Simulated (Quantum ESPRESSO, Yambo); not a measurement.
Two runs on OsBrCl (1T monolayer (Janus)).

The cell holds 3 atoms: 1 Os, 1 Cl and 1 Br. Cell: a = 3.748 Å, b = 3.748 Å, c = 15.000 Å, α = 90.0°, β = 90.0°, γ = 120.0°. Vacuum lies along c.

```
Os Cl Br
1.0
     3.74828    0.00000    0.00000
    -1.87414    3.24611    0.00000
     0.00000    0.00000   15.00000
Os Cl Br
1 1 1
Direct
  0.00000 0.00000 0.50124
  0.33333 0.66667 0.58013
  0.66667 0.33333 0.41862
```

The structure was relaxed with PBE. The runs that relaxed it are not among those shown. Spin-orbit coupling is left out unless a run names it.

The first (Yambo, G0W0 on PBE, norm-conserving files, 6×6×1 mesh, 119 bands, screening to 108.8 eV, Godby-Needs plasmon pole) moved the gap on the mesh from 1.47 eV to 2.83 eV.

Q: What gap does the second give (Yambo, G0W0 on PBE with spin-orbit coupling, norm-conserving files, 6×6×1 mesh, 110 bands, screening to 68 eV, Godby-Needs plasmon pole)?

2.78 eV, that is −0.06 eV from the first. Spin-orbit coupling splits the edge states.

In the G0W0 run levels were corrected at 2 k points alone, so a gap called «on the mesh» is the least over those, and an edge elsewhere would be missed.

A denser mesh or path gives a starting gap of 1.20 eV: the GW mesh misses a band edge, so its gaps are not the fundamental one.

Measured cost of this study's runs, whether or not they are used above (OsBrCl, 3 atoms, cutoff 76 Ry), all on 4 MPI ranks of Arm Neoverse V1, shared host:

| program | run | level | k-mesh | bands | wall time |
| --- | --- | --- | --- | --- | --- |
| Quantum ESPRESSO's pw.x | SCF | PBE | 9×9×1 | – | 23 s |
| Quantum ESPRESSO's pw.x | states at fixed density | PBE | 6×6×1 | 119 | 33 s |
| Quantum ESPRESSO's pw.x | SCF | PBE, spin-orbit | 9×9×1 | – | 1.8 min |
| Quantum ESPRESSO's pw.x | states at fixed density | PBE, spin-orbit | 6×6×1 | 238 | 3.6 min |

Each time is that of one step. Some steps read the files of earlier runs, which need not all be listed here.

[Paths, hosts, dates, memory and timing lines, banners, echoed tables and standing remarks are left out of the program output.]

[Logs are printed without paths, hosts, clocks, repeated set-up lines and the standing remarks that a program may print on its own settings, such as how far it seeks lower states.]

[Runs of the session that timed out or met a known fault of the program may be left out.]

[Hosts, paths, dates, database ids (printed as entryN), source tags and the programs' standing remarks are cut or masked in the printed files.]

[This study's Quantum ESPRESSO runs used version 7.5.]
